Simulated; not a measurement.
# GeCl2 (model cell, started as CdI2 type): phonons and vibrational spectra, part 3 of 3

Wanted: phonon frequencies of GeCl2 (model cell, started as CdI2 type) and what follows from them.

DFT PBEsol, scalar-relativistic, plane waves, PAW.

So far. Step 4 (Tight relaxation): The largest force component left is 0.76 meV/Å and the pressure is 0.002 GPa, within the tolerances set. The cell now holds 26.96 Å³/atom. Step 5 (Modes at Γ): Before it was imposed, the acoustic sum rule was missed by 2.1e-4 eV/Å² and the charge sum rule by 7.2e-4 e. Small misses are needed for a sound result but don't prove that mesh and cutoff are converged. The lowest optical mode is real, 51.6 cm⁻¹. The relaxed cell has a = 3.852, c = 6.294 Å (conventional setting).

The structure was built from a prototype and need not be the compound's stable phase.

**6. Response at finite wavevector**

Stability and thermal properties need the whole zone. Linear response on a 3×3×2 q mesh gives force constants as far as a supercell of that size would, and the tensors from the zone-centre run are typed in so that the long-range dipole term is interpolated apart.

input.yaml

```yaml
crystal:
  lattice:
    - [3.8520090793, 0.0, 0.0]
    - [-1.9260045396, 3.3359377183, 0.0]
    - [0.0, 0.0, 6.293730571]
  atoms:
    - { symbol: Ge, position: [0.0, 0.0, 0.0] }
    - { symbol: Cl, position: [0.3333333333, 0.6666666667, 0.2331499214] }
    - { symbol: Cl, position: [0.6666666667, 0.3333333333, 0.7668500786] }
kpoints:
  mp_grid: { grid: [9, 9, 4] }
hamiltonian:
  xc: pbesol
scf:
  occupations: { method: fixed }
output:
  eigenvalues: true
phonons:
  method: dfpt
  qmesh: [3, 3, 2]
  temperatures: { t_max: 1000, t_step: 50 }
  qpath:
    path:
      - [[0.0, 0.0, 0.0], [0.5, 0.0, 0.0], [0.33333333, 0.33333333, 0.0], [0.0, 0.0, 0.0], [0.0, 0.0, 0.5], [0.5, 0.0, 0.5], [0.33333333, 0.33333333, 0.5], [0.0, 0.0, 0.5]]
      - [[0.5, 0.0, 0.5], [0.5, 0.0, 0.0]]
      - [[0.33333333, 0.33333333, 0.5], [0.33333333, 0.33333333, 0.0]]
    npoints: 10
  non_analytic_term:
    high_frequency_dielectric_tensor: [[5.1691, 0.0, 0.0], [0.0, 5.1691, 0.0], [0.0, 0.0, 3.075]]
    born_effective_charges:
      - { species: Ge, tensor: [[4.2456, 0.0, 0.0], [0.0, 4.2456, 0.0], [0.0, 0.0, 1.345]] }
      - { species: Cl, tensor: [[-2.1228, 0.0, 0.0], [0.0, -2.1228, 0.0], [0.0, 0.0, -0.6725]] }
      - { species: Cl, tensor: [[-2.1228, 0.0, 0.0], [0.0, -2.1228, 0.0], [0.0, 0.0, -0.6725]] }
    source: "zone-centre run at this cell"
```

On the command line:

```bash
> dft run input.yaml --threads 4 --pin off --max-ram 7168MiB --backend cpu --events-out ev --progress --plain --runs-dir out
```

Numbers of over 12 decimals in the logs are rounded to 6 here.

Output:

```text
Warning: phonons: the dynamical matrix that this run interpolates holds no multipole term above the dipole-dipole one, and a site of this crystal is no centre of inversion, so its interpolated transverse optical and acoustic branches and sound speeds can stay off near Gamma, and the density of states and the thermodynamics with them. What a run solves at a wave vector of phonons.qpoints, Gamma apart, where the deck admits one, is free of this, and under fd what a larger phonons.supercell samples
[...]
Crystal: 3 atoms, lattice volume = 80.875 Å³
Basis set: ecut = 420 eV, 1581 PW (Γ), exchange–correlation on 54×54×90 points (8 copies of the dense FFT grid, shifted against one another)
Bands: 18, of which v1, the nominal top of the filled ones, is band 14 counted from 1 (13 counted from 0)
Symmetry: 12 space group operations
k-points: 43 of 324
[...]
SCF iter   1: F=—  HF=-6377.374193 eV  |F-HF|=—  |Δ(HF+E_count)|=         —  Δρ=3.33e-3  dr2=1.50e-2  ethr=1.77e-3  ⟨swp⟩=4.4  Hψ=3277  notcnv=0  defer=45
[...]
SCF iter  10: F=-6377.369199 eV  HF=-6377.369199 eV  |F-HF|=6.37e-12  |Δ(HF+E_count)|=  1.46e-10  Δρ=3.46e-8  dr2=1.20e-12  ethr=1.00e-12  ⟨swp⟩=9.2  Hψ=4581  notcnv=0
SCF 1 converged in 10 iterations: F = -6377.369199 eV  dr2 = 1.20e-12
[...]
DFPT response loops at q = (0, 0, 0) (fractional): preconditioner auto → none (the input reference at scf.mixing.eps_inf says where Resta's filter doesn't serve); β = 0.50; Broyden in place of MSR1
[...]
WARN: phonons: 15 modes above zero would be rigid motions if what is in doubt were free, and are counted in the zero-point energy, free energy, entropy and heat capacity. With what each adds to F at 1000 K, by the weight of its row in the mesh: 3.02 cm⁻¹ (-0.000 eV; rigid weight 1.000, of which rotation 0.000), 3.02 cm⁻¹ (-0.000 eV; rigid weight 1.000, of which rotation 0.000), 5.60 cm⁻¹ (-0.000 eV; rigid weight 1.000, of which rotation 0.000), 5.66 cm⁻¹ (-0.000 eV; rigid weight 0.999, of which rotation 0.000), 5.66 cm⁻¹ (-0.000 eV; rigid weight 0.999, of which rotation 0.000), 7.64 cm⁻¹ (-0.000 eV; [rest of the remark cut]
SCF converged after 10 iterations
Free energy (F): -6377.369199 eV
[...]
Internal energy: -6377.369199 eV  (E = F + TS)
E sigma→0 (E₀):  -6377.369199 eV
Fermi energy:    2.767100 eV
[...]
--- Band table (eV; the first three rows and the last of 43) ---
  k-point 0: bands = [... 10 lower, 0.7727, 0.7727, 1.1010, 1.7132, 5.2540, 6.7128, 6.7128, 10.2893]
  k-point 1: bands = [... 10 lower, 0.7036, 0.7992, 0.7992, 2.1187, 5.1882, 6.6791, 6.6791, 10.6028]
  k-point 2: bands = [... 10 lower, 0.6902, 0.8172, 0.8172, 2.3716, 5.1193, 6.6461, 6.6461, 11.1606]
  k-point 42: bands = [... 10 lower, -0.8340, 0.8658, 0.8658, 2.7671, 7.0480, 7.0480, 7.7252, 11.6616]
--- Phonons (Γ-DFPT): 4 representative perturbations + reference (Σ response iterations 14) ---
  ASR residual: 5.541e-5 → 0.000e0 eV/Å²; symmetrization residual: 4.152e-6 eV/Å²
  ASR residual per site (eV/Å²): 5.54e-5 4.04e-5 4.04e-5
  Γ frequencies (cm⁻¹): 0.00 0.00 0.00 51.58 51.58 159.07 159.07 197.11 238.61
--- Phonons (arbitrary-q DFPT): 6 irreducible q on the 3×3×2 mesh ---
  q = [0.0000, 0.0000, 0.0000] (star 1, of the zone-centre solve; hermiticity 1.11e-6, symmetrization 8.58e-11): -0.00 -0.00 -0.00 51.58 51.58 159.07 159.07 197.11 238.61
  q = [0.0000, 0.0000, -0.5000] (star 1, 4 solved perturbations in 276 linear systems a pass and spin channel, the states on 95 of 324 k-point pairs; hermiticity 9.69e-7, symmetrization 1.26e-9): 9.26 9.26 18.19 55.26 55.26 158.37 158.37 195.71 259.25
  q = [0.0000, 0.3333, 0.0000] (star 6, 6 solved perturbations on 180 of 324 k-point pairs; hermiticity 1.12e-6, symmetrization 1.01e-10): -37.64 15.09 62.18 75.99 98.59 150.55 182.22 192.74 234.91
[...]
sum rule: each row above includes the acoustic sum rule's correction from the zone centre's row sums; it moved no ω² by more than (0.56 cm⁻¹)²
  mesh force constants: q→R imaginary residual 0.00e0; ASR residual 5.541e-5 → 0.000e0 eV/Å²; symmetrization residual 3.109e-15 eV/Å²
  interpolated dispersion: 94 rows × 9 modes
  density of states and harmonic sums: on the 18×18×10 q-mesh, interpolated from the force constants of a 3×3×2 supercell (with the dipole–dipole term of supplied tensors)
  largest difference from the sums on the solved wave vectors: F 9.05e-3 eV, S 3.81e-5 and C_V 2.15e-5 eV/K
  zero-point energy: 0.064623 eV/cell   skipped modes (ω ≤ 0): 267, of them read as no rigid motion or as one in doubt: 264 (8.043e-1 modes/cell left out, lowest -88.88 cm⁻¹)   rigid motions above zero, counted: 15   left out of the sums: 8.95e-2 of the cell's modes: C_V's classical limit lies that fraction below 3 k_B per atom; for a crystal, a wire or a layer, F and S can be off by more, and a phonons.interpolated_qmesh denser along its periods is the remedy for the sampling
```

Elapsed: 2.3 min, on 4 threads of Arm Neoverse V1, shared host; peak memory 0.9 GiB; 8.8 min of CPU time.

Numbers from this step:

```yaml
sum_rule_residual_before_enforcement: 5.54e-5 eV/Å²
lowest_frequency_on_the_path: -88.88 cm⁻¹
highest_frequency_on_the_path_or_at_a_solved_wavevector: 259.2 cm⁻¹
lowest_mode_on_the_q_mesh_acoustic_modes_at_gamma_apart: -79.92 cm⁻¹
```

Frequencies (cm⁻¹) solved at each irreducible wavevector; negative means imaginary. Frequencies by wavevector, by row:

```
q in reciprocal lattice units  star  mode 1  mode 2  mode 3  mode 4  mode 5  mode 6  mode 7  mode 8  mode 9
                        0 0 0     1       0       0       0    51.6    51.6   159.1   159.1   197.1   238.6
                     0 0 -0.5     1     9.3     9.3    18.2    55.3    55.3   158.4   158.4   195.7   259.2
                   0 0.3333 0     6   -37.6    15.1    62.2      76    98.6   150.6   182.2   192.7   234.9
                0 0.3333 -0.5     6   -40.9    10.6      62    77.2    97.6     151   184.5   192.7   225.7
              0.3333 0.3333 0     2   -79.9    63.3   100.5   100.5   121.3   121.3   181.2   181.2   195.2
           0.3333 0.3333 -0.5     2   -77.5    64.5   102.6   102.6   122.6   122.6   181.4   181.4   194.7
```

Interpolated from a 3×3×2 q mesh, with the LO-TO term (at Γ the limit along the path; where Γ stands inside the path, tables give the limit on arrival). Phonon branches along the path, in cm⁻¹:

```
    point  branch 1  branch 2  branch 3  branch 4  branch 5  branch 6  branch 7  branch 8  branch 9
        Γ         0         0         0        52       159       159       197       239       249
  halfway        14        44        48        80       110       150       191       203       241
        M       -84       -60        54        77       107       155       164       205       223
  halfway       -79        57        62        91       107       141       166       200       210
        K       -80        63       100       100       121       121       181       181       195
  halfway        34        48        66        92       105       132       189       199       233
        Γ         0         0         0        52       159       159       197       239       249
  halfway         7         7        13        53        53       159       159       196       259
        A         9         9        18        55        55       158       158       196       259
  halfway       -12        47        48        80       112       150       188       202       223
        L       -89       -59        56        79       106       155       165       208       219
  halfway       -80        58        64        92       108       142       168       201       207
        H       -78        65       103       103       123       123       181       181       195
  halfway        30        50        68        91       109       130       187       207       214
        A         9         9        18        55        55       158       158       196       259
jump to L       -89       -59        56        79       106       155       165       208       219
  halfway       -86       -59        55        78       107       155       164       206       221
        M       -84       -60        54        77       107       155       164       205       223
jump to H       -78        65       103       103       123       123       181       181       195
  halfway       -79        64       102       102       122       122       181       181       195
        K       -80        63       100       100       121       121       181       181       195
```

The phonon branches as a text plot (rows in cm⁻¹):

```
    252 |***               **********                 ***
    237 |** ***           * ***      *               *
    223 |  *   ****      * *          ******        *    ****
    208 |   *   ****   **             *   ****    ***    ****
    194 |*******   ***********************   ************    ****
    179 |     *     *****            *  **    *****  *       ****
    165 |*     *****          *******     ****        *******
    150 |**********        ***      *********        *** ****
    136 |  *       *      **        **       **     ***
    121 |   *       ******                     *****         ****
    107 |     *************           *  ***********     ********
     92 |    *     ** *****            **   *** ****   *
     78 |     ******    **         *  * **** *    ***    ****
     63 |   *****  *****  **            ** *******  **       ****
     49 |****    **     ****************  * *     ***********
     34 | ****            ***       ** *              *
     20 |****            * ***   *****             ******
      5 |*                   *******                   **
     -9 |                             *
    -24 |    **   *
    -38 |     *         *              **
    -53 |      ***                       ***      *      ****
    -67 |      *       *                 *       *
    -82 |       *******                   *******        ********
         Γ      M    K        Γ   A       L    H       A|L M|H  K
```

Tetrahedra on a 18×18×10 mesh, mean over bins of 5 cm-1. Interpolated from a 3×3×2 q mesh. The phonon density of states by wavenumber; read off at these points:

```
wavenumber (cm⁻¹)  phonon density of states (1/cm⁻¹/cell)
              -88                                 0.00209
              -78                                  0.0275
              -62                                 0.00848
              -52                                  0.0126
              -38                                 0.00717
              -28                                 0.00647
              -18                                 0.00548
               -2                                 0.00521
                8                                 0.00715
               18                                  0.0208
               32                                  0.0149
               42                                  0.0353
               48                                  0.0617
               58                                  0.0677
               68                                  0.0194
               78                                  0.0475
               92                                  0.0300
              102                                  0.0514
              108                                  0.0907
              112                                  0.0118
              128                                  0.0294
              138                                   0.033
              148                                  0.0500
              152                                  0.0423
              162                                 0.00606
              172                                  0.0355
              188                                  0.0548
              192                                  0.0973
              198                                  0.0699
              208                                  0.0258
              222                                   0.042
              232                                  0.0179
              248                                 0.00702
              258                                  0.0021
```

The partial phonon density of states has structure finer than the step of the table below, so its rows give means over 20 cm⁻¹, whole bins alone (the curve runs from -97.3 to 277 cm⁻¹). Peaks (cm⁻¹: height): Cl -78.5: 0.0227, 48.7: 0.0312, 105.2: 0.0452, 149.9: 0.0481, 171.1: 0.0283, 192.3: 0.0842; Ge 25.1: 0.0203, 58.1: 0.0487, 81.6: 0.0241, 105.2: 0.0296, 222.9: 0.0190.

Phonopy on the run's constants, 17x17x9 mesh, Gaussian sigma 2.7 cm-1. Interpolated from a 3×3×2 q mesh. Partial phonon density of states against wavenumber; means over each step; values in 1/cm⁻¹/cell:

```
wavenumber (cm⁻¹)       Cl       Ge
              -80   0.0136   2.8e-4
              -60  0.00983  0.00104
              -40  0.00752  0.00247
              -20  0.00235  0.00138
                0  0.00162  0.00122
               20  0.00749   0.0143
               40   0.0175   0.0151
               60   0.0201   0.0298
               80   0.0190   0.0194
              100   0.0286   0.0195
              120   0.0128  0.00518
              140   0.0323  0.00329
              160   0.0246   9.7e-4
              180   0.0303  0.00529
              200   0.0490  0.00898
              220   0.0158   0.0151
              240  0.00651  0.00596
              260   9.4e-4   8.4e-4
```

Symmetry leaves 6 wavevectors to solve. The lowest mode among them, the acoustic zeros apart, lies at q = (0.333, 0.333, 0) and is imaginary, 79.9i cm⁻¹, so the energy falls along it. Between them the interpolated path dips to 89i cm⁻¹.

**7. Another isotope, element Cl, natural mass 35.45 amu**

An isotope changes the mass and not the force constants, so no new electronic calculation is needed; the shifts show which modes move this element.

The same force constants with the mass of Cl changed from 35.450 to 36.966 u (phonopy, no LO-TO term). Both lists are sorted by frequency; levels can cross, so a row need not hold one and the same mode. Modes under 3 cm⁻¹ are left out. Isotope shifts, by row:

```
            q  rank  natural mass (cm⁻¹)  changed mass (cm⁻¹)
        0 0 0     4                51.58                51.04
        0 0 0     5                51.58                51.04
        0 0 0     6                159.1                155.8
        0 0 0     7                159.1                155.8
        0 0 0     8                197.1                  193
        0 0 0     9                238.6                236.1
     0 0 -0.5     1                 9.26                 9.18
     0 0 -0.5     2                 9.26                 9.18
     0 0 -0.5     3                18.19                   18
     0 0 -0.5     4                55.26                54.61
     0 0 -0.5     5                55.26                54.61
     0 0 -0.5     6                158.4                155.1
     0 0 -0.5     7                158.4                155.1
     0 0 -0.5     8                195.7                191.7
     0 0 -0.5     9                259.2                256.5
   0 0.3333 0     1               -37.63               -37.19
   0 0.3333 0     2                15.09                14.84
   0 0.3333 0     3                62.18                 61.6
   0 0.3333 0     4                75.99                75.37
   0 0.3333 0     5                98.59                97.42
   0 0.3333 0     6                150.6                147.5
   0 0.3333 0     7                182.2                179.1
   0 0.3333 0     8                192.7                188.9
   0 0.3333 0     9                234.9                232.7
0 0.3333 -0.5     1               -40.87               -40.37
0 0.3333 -0.5     2                10.65                10.47
0 0.3333 -0.5     3                62.03                61.47
0 0.3333 -0.5     4                77.19                76.56
0 0.3333 -0.5     5                97.58                96.43
0 0.3333 -0.5     6                  151                  148
0 0.3333 -0.5     7                184.5                181.4
0 0.3333 -0.5     8                192.7                188.9
0 0.3333 -0.5     9                225.7                223.5
```

A mode of this element alone would shift by -2.07 %. The highest zone-centre frequency without the field goes from 238.6 to 236.1 cm⁻¹ (-1.0 %). The product of the frequency ratios over all optical modes at Γ is 0.910; the product rule, (m/m′)^(3k/2) (M′/M)^(3/2) with k = 2 such atoms and M the mass of the cell, gives 0.910.

**8. Isotope substitution, element Ge, natural mass 72.63 amu**

The same for Ge, from 72.63 to 75.92 u.

A mode of this element alone would shift by -2.19 %. The highest zone-centre frequency without the field goes from 238.6 to 236.1 cm⁻¹ (-1.1 %). The product of the frequency ratios over all optical modes at Γ is 0.968; the product rule, (m/m′)^(3k/2) (M′/M)^(3/2) with k = 1 such atoms and M the mass of the cell, gives 0.968.

**9. Outcome**

- space group after relaxation (within 0.01 Å): P-3m1
- volume per atom: 27.0 Å³
- gap on the k-mesh: 2.35 eV
- highest optical mode at the zone centre (no LO-TO term): 239 cm⁻¹
- top of the zone-centre spectrum with the field: 259 cm⁻¹
- lowest optical zone-centre mode: 51.6 cm⁻¹
- mean high-frequency dielectric constant: 4.47
- mean static dielectric constant: 81.2
- largest Born charge (third of the trace): 3.28 e
- lowest mode on the q mesh (acoustic modes at Γ apart): -79.9 cm⁻¹
- highest frequency on the path or at a solved wavevector: 259 cm⁻¹
- imaginary modes on the 3×3×2 q mesh: yes

What this shows: Modes are clearly imaginary (beyond 10i cm⁻¹) at 4 of the 6 irreducible wavevectors, most at q = (0.333, 0.333, 0) (79.9i cm⁻¹), so this structure is not a minimum of the energy. Without the field, the optical modes at Γ span 52 to 239 cm⁻¹. With the macroscopic field of the longitudinal modes the top of the zone-centre spectrum lies at 259 cm⁻¹, against 239 cm⁻¹ without it. Lattice motion raises the mean dielectric constant from 4.471 to 81.25. The strongest infrared line is at 52 cm⁻¹. Averaged over orientations, the strongest Raman line at 532 nm and 300 K is at 197 cm⁻¹. The program warns that the interpolation holds no quadrupole term, so branches close to Γ can be off in this crystal. The starting cell was built on a prototype and not taken from a measurement, so the phase need not exist. These are harmonic frequencies at zero temperature: anharmonic shifts, linewidths and thermal expansion are left out.

[Logs are printed without paths, hosts, clocks, repeated set-up lines and the standing remarks that a program may print on its own settings, such as how far it seeks lower states.]

[Hosts, paths, dates, database ids (printed as entryN), source tags and the programs' standing remarks are cut or masked in the printed files.]
